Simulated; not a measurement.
# The 2H-WSeTe bilayer (2H stacking) under a gate

How does the 2H-WSeTe bilayer (2H stacking) take up charge from its gate?

Program: an electronic-structure code. Level of theory: plane-wave DFT, PBE-D3(BJ), built-in PAW. Results are calculated unless marked as measured.

### 1. The structure

The cell holds 6 atoms: 2 Te, 2 W and 2 Se. Its edges and angles: a = 3.435 Å, b = 3.435 Å, c = 52.815 Å, α = 90.0°, β = 90.0°, γ = 120.0°. Regions: layer 1: 2H-WSeTe, 3 atoms (1 Te, 1 W and 1 Se); layer 2: 2H-WSeTe, 3 atoms (1 Te, 1 W and 1 Se). Vacuum lies along c.

### 2. Relaxation

The starting cell is a guess, so the in-plane lattice and the atoms are relaxed first, with the slab cut off from its images along the normal.

Contents of input.yaml:

```yaml
crystal:
  lattice:
    - [3.435, 0.0, 0.0]
    - [-1.7175, 2.974797262, 0.0]
    - [0.0, 0.0, 52.81509351]
  atoms:
    - { symbol: Te, position: [0.3333333333, 0.6666666667, 0.3966669111] }
    - { symbol: W, position: [0.0, 0.0, 0.4356317798] }
    - { symbol: Se, position: [0.3333333333, 0.6666666667, 0.4697056297] }
    - { symbol: Te, position: [0.0, 0.0, 0.5302943703] }
    - { symbol: W, position: [0.3333333333, 0.6666666667, 0.5692592391] }
    - { symbol: Se, position: [0.0, 0.0, 0.6033330889] }
  periodic: [true, true, false]
kpoints:
  mp_grid: { grid: [12, 12, 1] }
hamiltonian:
  xc: pbe
  dispersion: d3bj
scf:
  occupations: { method: fermi_dirac, width: 0.05 }
  convergence: { dr2_threshold: 1.0e-09 }
relax:
  f_tol: 0.004
  max_steps: 90
  cell: {}
output:
  write_potential: true
  write_density: true
  volumetric_format: npy
```

Launch:

```sh
dft run input.yaml --threads 4 --pin off --max-ram 16384MiB --backend cpu --events-out ev --progress --plain --runs-dir out
```

Numbers of over 12 decimals in the logs are rounded to 6 here.

The program printed:

```text
Warning: relax.cell: scf.convergence.dr2_threshold = 1e-9 eV is looser than the 1.37161311574e-10 eV advised for a relaxation that steers and ends on the stress (1e-10 eV for each atom of the cell: 6, times the square of relax.cell.stress_2d_tol = 0.05 N/m over 20.9 Å (the atoms' height at the walk's start and 5 Å past either face), 2.391e-2 GPa, over a crystal's default 0.05). What an SCF threshold leaves in a stress goes as its square root, and in the free energy as the threshold itself, and one threshold admits the most on a small cell: [figures from the program's tests cut] Set scf.convergence.dr2_threshold to 1.37161311574e-10 eV or tighter. [rest of the remark cut]
Engine: dft, aarch64-unknown-linux-gnu
Pseudopotentials: kind: paw
Pseudopotential: Te, paw, valence charge 16, recommended cutoff 420 eV (normal), Te.paw
Pseudopotential: W, paw, valence charge 14, recommended cutoff 420 eV (normal), W.paw
Pseudopotential: Se, paw, valence charge 16, recommended cutoff 420 eV (normal), Se.paw
Functional definition: PBE
  parameter kappa = 0.804
  parameter beta = 0.066725
  exchange = pbe_x(kappa = kappa, mu = beta*pi^2/3)
  correlation = pbe_c(beta = beta)
Crystal: 6 atoms, lattice volume = 539.687 Å³
Basis set: ecut = 420 eV, 10497 PW (Γ), exchange–correlation on 48×48×720 points (8 copies of the dense FFT grid, shifted against one another)
Bands: 56, of which v1, the nominal top of the filled ones, is band 46 counted from 1 (45 counted from 0)
Symmetry: 6 space group operations
Space group: P3m1 (ITA 156), of the structure as read, at distance tolerance 8.1e-5 Å
k-points: 19 of 144 (time reversal used)
Non-local potential: Te, projectors of the file, l = 0: 2, l = 1: 2, l = 2: 2, l = 3: 2
Non-local potential: W, projectors of the file, l = 0: 3, l = 1: 2, l = 2: 2, l = 3: 1
Non-local potential: Se, projectors of the file, l = 0: 2, l = 1: 2, l = 2: 3, l = 3: 1
PAW form: soft (Blöchl's): semilocal exchange-correlation on the pseudo side does not see the compensation charge
PAW one-centre angular grid: Te, 590 points (default); XC on 64 Gauss nodes
PAW one-centre angular grid: W, 590 points (default); XC on 64 Gauss nodes
PAW one-centre angular grid: Se, 590 points (default); XC on 64 Gauss nodes
Initial density: superposition of atomic densities (neutral atoms: chi_scale 0, normalization atom), corrected by the library's trained network
Initial wavefunctions: pseudopotential atomic-orbital guess
Functional: x = pbe(κ = 0.804, μ = 0.219515), c = pbe(β = 0.066725)
SCF iter   1: F=—  HF=-45671.024003 eV  |F-HF|=—  |Δ(HF+E_count)|=         —  Δρ=2.91e-3  dr2=7.17e-1  ethr=1.77e-3  ⟨swp⟩=15.7  Hψ=6396  notcnv=0  defer=3
preconditioner: auto → Resta (q_TF=auto, 2.032 Å⁻¹)  ε∞=2.6  [insulator: Δε(μ)=0.562 eV  Ē_g=7.523 eV  σ=0.050 eV  W_gap=0.99  n_scr=34 (ndim 8)  ℏωp=9.6 eV  f_vac=0.721  D(μ)=0.01/eV (n_scr^D=0)  ε∞_Penn≈2.6  vacuum switching on, ρ_ref=4.1e-3 e/Å³]
SCF iter   2: F=—  HF=-45671.309873 eV  |F-HF|=—  |Δ(HF+E_count)|=   2.86e-1  Δρ=1.03e-2  dr2=3.16e1  ethr=7.79e-4  ⟨swp⟩=4.2  Hψ=1923  notcnv=0  defer=43  recentre
preconditioner: auto → LDOS  [metal: Δε(μ)=0.047 eV  Ē_g=7.424 eV  σ=0.050 eV  W_gap=0.23  n_scr=34 (ndim 8)  ℏωp=9.6 eV  f_vac=0.721  D(μ)=7.96/eV (n_scr^D=26)  β→1.0]
SCF iter   3: F=—  HF=-45671.013954 eV  |F-HF|=—  |Δ(HF+E_count)|=   2.96e-1  Δρ=2.34e-3  dr2=5.11e-1  ethr=7.79e-4  ⟨swp⟩=4.0  Hψ=1809  notcnv=0  defer=29
SCF iter   4: F=—  HF=-45670.998145 eV  |F-HF|=—  |Δ(HF+E_count)|=   1.58e-2  Δρ=1.81e-3  dr2=3.16e-1  ethr=5.55e-4  ⟨swp⟩=1.9  Hψ=1427  notcnv=0  defer=36
SCF iter   5: F=—  HF=-45670.983916 eV  |F-HF|=—  |Δ(HF+E_count)|=   1.42e-2  Δρ=7.42e-4  dr2=8.31e-2  ethr=3.44e-4  ⟨swp⟩=2.9  Hψ=1452  notcnv=0  defer=40
SCF iter   6: F=—  HF=-45670.980036 eV  |F-HF|=—  |Δ(HF+E_count)|=   3.88e-3  Δρ=4.94e-4  dr2=2.40e-2  ethr=9.04e-5  ⟨swp⟩=2.5  Hψ=1355  notcnv=0  defer=42
SCF iter   7: F=—  HF=-45670.979256 eV  |F-HF|=—  |Δ(HF+E_count)|=   7.80e-4  Δρ=2.71e-4  dr2=1.74e-2  ethr=2.61e-5  ⟨swp⟩=2.6  Hψ=1511  notcnv=0  defer=33
SCF iter   8: F=—  HF=-45670.977657 eV  |F-HF|=—  |Δ(HF+E_count)|=   1.60e-3  Δρ=2.78e-4  dr2=1.67e-3  ethr=1.89e-5  ⟨swp⟩=2.6  Hψ=1442  notcnv=0  defer=33
SCF iter   9: F=—  HF=-45670.977529 eV  |F-HF|=—  |Δ(HF+E_count)|=   1.28e-4  Δρ=1.11e-4  dr2=1.16e-3  ethr=1.81e-6  ⟨swp⟩=2.9  Hψ=1380  notcnv=0  defer=33
SCF iter  10: F=—  HF=-45670.977433 eV  |F-HF|=—  |Δ(HF+E_count)|=   9.63e-5  Δρ=6.91e-5  dr2=1.20e-4  ethr=1.26e-6  ⟨swp⟩=2.5  Hψ=1248  notcnv=0  defer=33
SCF iter  11: F=—  HF=-45670.977430 eV  |F-HF|=—  |Δ(HF+E_count)|=   3.13e-6  Δρ=2.82e-5  dr2=6.19e-6  ethr=1.31e-7  ⟨swp⟩=3.1  Hψ=1648  notcnv=0  defer=33
SCF iter  12: F=—  HF=-45670.977264 eV  |F-HF|=—  |Δ(HF+E_count)|=   1.66e-4  Δρ=1.55e-5  dr2=7.84e-7  ethr=6.73e-9  ⟨swp⟩=3.0  Hψ=1674  notcnv=0  defer=33
SCF iter  13: F=—  HF=-45670.977265 eV  |F-HF|=—  |Δ(HF+E_count)|=   9.71e-7  Δρ=5.17e-6  dr2=1.85e-7  ethr=8.52e-10  ⟨swp⟩=3.0  Hψ=2114  notcnv=0  defer=33
SCF iter  14: F=—  HF=-45670.977265 eV  |F-HF|=—  |Δ(HF+E_count)|=   4.58e-8  Δρ=2.96e-6  dr2=8.01e-8  ethr=2.02e-10  ⟨swp⟩=3.0  Hψ=2110  notcnv=0  defer=33
SCF iter  15: F=—  HF=-45670.977265 eV  |F-HF|=—  |Δ(HF+E_count)|=   7.47e-9  Δρ=1.30e-6  dr2=3.89e-8  ethr=8.70e-11  ⟨swp⟩=3.1  Hψ=2079  notcnv=0  defer=33
SCF iter  16: F=—  HF=-45670.977265 eV  |F-HF|=—  |Δ(HF+E_count)|=   6.72e-9  Δρ=4.70e-7  dr2=2.01e-9  ethr=4.23e-11  ⟨swp⟩=2.7  Hψ=1399  notcnv=0  defer=33
SCF iter  17: F=—  HF=-45670.977265 eV  |F-HF|=—  |Δ(HF+E_count)|=   4.47e-9  Δρ=2.62e-7  dr2=1.11e-9  ethr=1.09e-12  ⟨swp⟩=12.7  Hψ=7611  notcnv=0
SCF iter  18: F=-45670.977265 eV  HF=-45670.977265 eV  |F-HF|=9.17e-10  |Δ(HF+E_count)|=  7.86e-10  Δρ=9.39e-8  dr2=1.96e-10  ethr=1.09e-12  ⟨swp⟩=10.2  Hψ=6365  notcnv=0
SCF 1 converged in 18 iterations: F = -45670.977265 eV  dr2 = 1.96e-10
  greatest PAW one-centre occupation: 1.000 electrons in one spin orbital (limit 2), on the Se atom at site 2 (counted from 0), in its partial waves of l = 2
relax step   1: F+E_penalty+E_count = -45670.97726472 eV  Δ(F+E_penalty+E_count) = +0.000e0 eV  max|allowed force component| = 2.360e0 eV/Å  Δτ_max = 0.0000 Å  P = -12.252 N/m  Ω = 539.687 Å³  fix = [c, alpha, beta]  reactions: c -0.000 N/m  (18 SCF iters, accepted)
Crystal: 6 atoms, lattice volume = 530.152 Å³
Basis set: ecut = 420 eV, 10401 PW (Γ), exchange–correlation on 48×48×720 points (8 copies of the dense FFT grid, shifted against one another)
Initial density: handed on by an earlier stage of this run
Initial wavefunctions: those handed on with the density
[...]
SCF iter  10: F=—  HF=-45671.938270 eV  |F-HF|=—  |Δ(HF+E_count)|=   1.99e-7  Δρ=5.08e-6  dr2=5.24e-7  ethr=8.84e-10  ⟨swp⟩=3.1  Hψ=1675  notcnv=0  defer=33
SCF iter  11: F=—  HF=-45671.938270 eV  |F-HF|=—  |Δ(HF+E_count)|=   3.05e-8  Δρ=2.09e-6  dr2=2.01e-8  ethr=5.69e-10  ⟨swp⟩=2.8  Hψ=1335  notcnv=0  defer=33
SCF iter  12: F=—  HF=-45671.938270 eV  |F-HF|=—  |Δ(HF+E_count)|=   3.02e-8  Δρ=1.10e-6  dr2=5.79e-8  ethr=2.18e-11  ⟨swp⟩=3.3  Hψ=2313  notcnv=0  defer=34
SCF iter  13: F=-45671.938270 eV  HF=-45671.938270 eV  |F-HF|=6.33e-10  |Δ(HF+E_count)|=   1.20e-9  Δρ=2.36e-7  dr2=5.95e-10  ethr=1.09e-12  ⟨swp⟩=12.6  Hψ=8991  notcnv=0
SCF 3 converged in 13 iterations: F = -45671.938270 eV  dr2 = 5.95e-10
relax step   3: F+E_penalty+E_count = -45671.93826997 eV  Δ(F+E_penalty+E_count) = -4.863e-2 eV  max|allowed force component| = 8.719e-2 eV/Å  Δτ_max = 0.1937 Å  P = +0.308 N/m  Ω = 523.167 Å³  energy of the carried Pulay correction = +7.608e-4 eV  fix = [c, alpha, beta]  reactions: c +0.000 N/m  (13 SCF iters, accepted)
[...]
relax step   4: F+E_penalty+E_count = -45671.93819041 eV  Δ(F+E_penalty+E_count) = +7.956e-5 eV  max|allowed force component| = 4.509e-2 eV/Å  Δτ_max = 0.1053 Å  P = +0.200 N/m  Ω = 526.020 Å³  energy of the carried Pulay correction = +6.278e-4 eV  fix = [c, alpha, beta]  reactions: c +0.000 N/m  (13 SCF iters, accepted)
[...]
relax step   5: F+E_penalty+E_count = -45671.94194266 eV  Δ(F+E_penalty+E_count) = -3.752e-3 eV  max|allowed force component| = 5.429e-3 eV/Å  Δτ_max = 0.0484 Å  P = +0.047 N/m  Ω = 526.025 Å³  energy of the carried Pulay correction = +6.275e-4 eV  fix = [c, alpha, beta]  reactions: c +0.000 N/m  (12 SCF iters, accepted)
[...]
relax step   6: F+E_penalty+E_count = -45671.94195861 eV  Δ(F+E_penalty+E_count) = -1.595e-5 eV  max|allowed force component| = 5.871e-3 eV/Å  Δτ_max = 0.0050 Å  P = -0.046 N/m  Ω = 526.229 Å³  energy of the carried Pulay correction = +6.181e-4 eV  fix = [c, alpha, beta]  reactions: c -0.000 N/m  (10 SCF iters, accepted)
[...]
relax step   7: F+E_penalty+E_count = -45671.94196815 eV  Δ(F+E_penalty+E_count) = -9.537e-6 eV  max|allowed force component| = 6.102e-5 eV/Å  Δτ_max = 0.0003 Å  P = -0.001 N/m  Ω = 526.117 Å³  energy of the carried Pulay correction = +6.232e-4 eV  fix = [c, alpha, beta]  reactions: c -0.000 N/m  (7 SCF iters, accepted)
Initial wavefunctions: pseudopotential atomic-orbital guess (no wavefunctions were taken with the density)
iter 1 solved again at ethr=9.55e-8 eV; its pass at ethr=3.10e-3 eV (dr2=8.79e-5 eV) is discarded
SCF iter   1: F=—  HF=-45671.941345 eV  |F-HF|=—  |Δ(HF+E_count)|=         —  Δρ=2.02e-5  dr2=2.99e-7  ethr=9.55e-8  ⟨swp⟩=7.0  Hψ=11720  notcnv=0
SCF iter   2: F=—  HF=-45671.941265 eV  |F-HF|=—  |Δ(HF+E_count)|=   8.00e-5  Δρ=1.03e-5  dr2=8.23e-8  ethr=3.25e-10  ⟨swp⟩=4.3  Hψ=2944  notcnv=0
SCF iter   3: F=—  HF=-45671.941265 eV  |F-HF|=—  |Δ(HF+E_count)|=   8.33e-8  Δρ=2.25e-6  dr2=4.01e-8  ethr=8.94e-11  ⟨swp⟩=3.0  Hψ=2172  notcnv=0
SCF iter   4: F=—  HF=-45671.941265 eV  |F-HF|=—  |Δ(HF+E_count)|=   1.47e-9  Δρ=1.12e-6  dr2=1.88e-8  ethr=4.36e-11  ⟨swp⟩=3.1  Hψ=1794  notcnv=0
SCF iter   5: F=—  HF=-45671.941265 eV  |F-HF|=—  |Δ(HF+E_count)|=  6.18e-10  Δρ=4.71e-7  dr2=2.67e-9  ethr=2.04e-11  ⟨swp⟩=2.9  Hψ=1398  notcnv=0
SCF iter   6: F=-45671.941265 eV  HF=-45671.941265 eV  |F-HF|=1.24e-10  |Δ(HF+E_count)|=  2.84e-10  Δρ=1.93e-7  dr2=1.34e-10  ethr=1.09e-12  ⟨swp⟩=18.4  Hψ=8644  notcnv=0
SCF 8 converged in 6 iterations: F = -45671.941265 eV  dr2 = 1.34e-10
relax step   8: F+E_penalty+E_count = -45671.94126471 eV  Δ(F+E_penalty+E_count) = +7.034e-4 eV  max|allowed force component| = 9.735e-5 eV/Å  Δτ_max = 0.0000 Å  P = +0.004 N/m  Ω = 526.117 Å³  fix = [c, alpha, beta]  reactions: c +0.000 N/m  stress off target by 3.52e-3 N/m on what of the cell is left free  SCF on the basis re-selected at this cell (its energy is not comparable with the rows above)  (6 SCF iters)
basis re-selected at this cell: Δ(F+E_penalty+E_count) = +7.034e-4 eV, ΔP = +0.005 N/m vs the last step (what re-selecting the basis moved, of the pressure what is left beyond the Pulay correction that the steps carried, after the strain that the cell walked since its last selection, with what the two solves' SCF thresholds leave and, on support functions, any second-order correction that the steps lacked; it is no m [...]
WARN: The output density's exchange-correlation potential varies sharply where the density is thin. Do not read a vacuum level from v_tot or v_xc, or from such a field of the output density. On a cell that repeats whose density bears no net charge and no dipole along the vacuum's axis use v_es (v_loc + v_h of the components); under efield.dipole_correction with no amplitude use v_es + v_field, which holds any externa [...]
SCF converged after 6 iterations
Free energy (F): -45671.941265 eV
Harris-Foulkes:  -45671.941265 eV  (|F-HF|=1.24e-10)
Internal energy: -45671.941251 eV  (E = F + TS)
E sigma→0 (E₀):  -45671.941258 eV
Entropy (-TS):   -0.000014 eV (-0.002 meV/atom)
Fermi energy:    -4.224733 eV
--- Per-component energies (eV) ---
  E_band       = -3061.866767
  E_kinetic    = 1503.104258
  E_local      = -699675.274282  (includes V_loc(G=0)·N_el)
  E_nonlocal   = -1807.845163
  E_hartree    = 349189.041346
  E_xc         = -992.550088
  E_vxc        = -884.666010  (∫ρ·V_xc dr)
  E_paw        = -30274.299413  (= ΣΔE_a)
  E_vpaw       = -575.268335  (= ΣTr[D̂ρ^β])
  E_aug_tail   = -0.001672  (compensation charges beyond the density's cutoff)
  E_ewald      = 336388.497650
  E_disp       = -2.613887  (pairwise vdW)
  E_smearing   = -0.000014  (= −TS)
  E_closure    = -0.000000  (closes the sum)
  Σ components = -45671.941265   (vs F -45671.941265, Δ=0.00e0)
--- Forces (eV/Å), atoms counted from 1 ---
  atom   1  Te     0.00000000     0.00000000    -0.00004124
  atom   2  W      0.00000000    -0.00000000     0.00000995
  atom   3  Se     0.00000000     0.00000000     0.00009731
  atom   4  Te     0.00000000    -0.00000000    -0.00006022
  atom   5  W     -0.00000000     0.00000000    -0.00004997
  atom   6  Se     0.00000000    -0.00000000     0.00004396
  max |Σ_I F_I| component: 2.01e-7 eV/Å
--- 2D stress c σ (N/m, compression-positive) ---
        0.003516       0.000000       0.000000
        0.000000       0.003516      -0.000000
        0.000000      -0.000000       0.000000
  P = ½ c Tr σ = 0.0035 N/m
--- Band table (eV; the first three rows and the last of 19) ---
  k-point 0: bands = [... 42 lower, -5.3844, -5.3844, -5.1913, -4.6764, -2.3154, -2.3154, -1.6803, -1.6803, ... 6 higher]
  k-point 1: bands = [... 42 lower, -5.6185, -5.5112, -5.1016, -4.7756, -2.4963, -2.2807, -2.0328, -1.9530, ... 6 higher]
  k-point 2: bands = [... 42 lower, -5.9516, -5.7162, -5.3805, -5.0353, -2.9920, -2.5969, -2.4489, -2.2941, ... 6 higher]
  k-point 18: bands = [... 42 lower, -7.2469, -6.6893, -5.2135, -4.6379, -3.6961, -3.1136, -2.9678, -2.1341, ... 6 higher]
  the weakly bound empty levels are not read free of the cell's end (no_gap_told)
--- Relaxed structure (7 steps of the walk, 7 accepted, 1 SCFs on fresh bases) ---
  F+E_penalty+E_count = -45671.94126471 eV   max|allowed force component| = 9.735e-5 eV/Å   (the final SCF, on the basis selected at the relaxed cell)
  cell:  # Å, volume = 526.1172 Å³
    - [3.391540, 0.0, 0]
    - [-1.695770, 2.937160, 0]
    - [0, 0, 52.81509351]
  atoms:
    - { symbol: Te, position: [0.333333, 0.666667, 0.403929] }
    - { symbol: W, position: [7.715435069630057e-18, -2.7755575615628895e-17, 0.439546] }
    - { symbol: Se, position: [0.333333, 0.666667, 0.470455] }
    - { symbol: Te, position: [-1.399532338590871e-18, -2.7755575615628907e-17, 0.529584] }
    - { symbol: W, position: [0.333333, 0.666667, 0.565233] }
    - { symbol: Se, position: [-1.417225162018872e-17, -2.775557561562891e-17, 0.596143] }
```

It took 2.7 min on 4 threads of Arm Neoverse V1, shared host; peak memory 1.2 GiB; 11 min of CPU time.

Relaxation path:

```tsv
step	energy less that of the first step (eV)	largest force component (eV/Å)	volume (Å³)
1	0.0000	2.3602	539.69
2	-0.9124	0.3911	530.15
3	-0.9610	0.0872	523.17
4	-0.9609	0.0451	526.02
5	-0.9647	0.0054	526.03
6	-0.9647	0.0059	526.23
7	-0.9647	0.0001	526.12
8*	-0.9640	0.0001	526.12
```

Relaxation steps marked * repeat the geometry before them on a plane-wave basis chosen anew for their cell, so energy and pressure can jump there.

The run keeps the 6 symmetry operations that it works with, so distortions that break them were not tested.

```tsv
cell as run	before	after	change
a (Å)	3.435	3.392	-1.3 %
b (Å)	3.435	3.392	-1.3 %
```

The atoms that moved most (Å, along periodic axes as changes of fractional coordinates times the final cell, across vacuum about the mean position):

```tsv
atom	dx	dy	dz	length
Te1	0.000	0.000	0.384	0.384
Se6	0.000	0.000	-0.380	0.380
W5	0.000	0.000	-0.213	0.213
W2	0.000	0.000	0.207	0.207
Se3	0.000	0.000	0.040	0.040
Te4	0.000	0.000	-0.037	0.037
```

The relaxed structure:

```cif
data_structure
_symmetry_space_group_name_H-M 'P 1'
_symmetry_Int_Tables_number 1
_cell_length_a 3.3915
_cell_length_b 3.3915
_cell_length_c 52.8151
_cell_angle_alpha 90.000
_cell_angle_beta 90.000
_cell_angle_gamma 120.000
_cell_volume 526.12
loop_
_atom_site_label
_atom_site_type_symbol
_atom_site_fract_x
_atom_site_fract_y
_atom_site_fract_z
_atom_site_occupancy
Te1 Te 0.33333 0.66667 0.40393 1
W2 W 0.00000 0.00000 0.43955 1
Se3 Se 0.33333 0.66667 0.47046 1
Te4 Te 0.00000 0.00000 0.52958 1
W5 W 0.33333 0.66667 0.56523 1
Se6 Se 0.00000 0.00000 0.59614 1
```

The lattice constant a goes from 3.435 to 3.392 Å.

(Part 1 of 3 ends here.)

[Logs are printed without paths, hosts, clocks, repeated set-up lines and the standing remarks that a program may print on its own settings, such as how far it seeks lower states.]

[Hosts, paths, dates, database ids (printed as entryN), source tags and the programs' standing remarks are cut or masked in the printed files.]

[Maps of the electrostatic potential energy from the program leave out the sawtooth potential of an applied field or a dipole correction, so their vacuum need not be flat; planar profiles and work functions include it.]
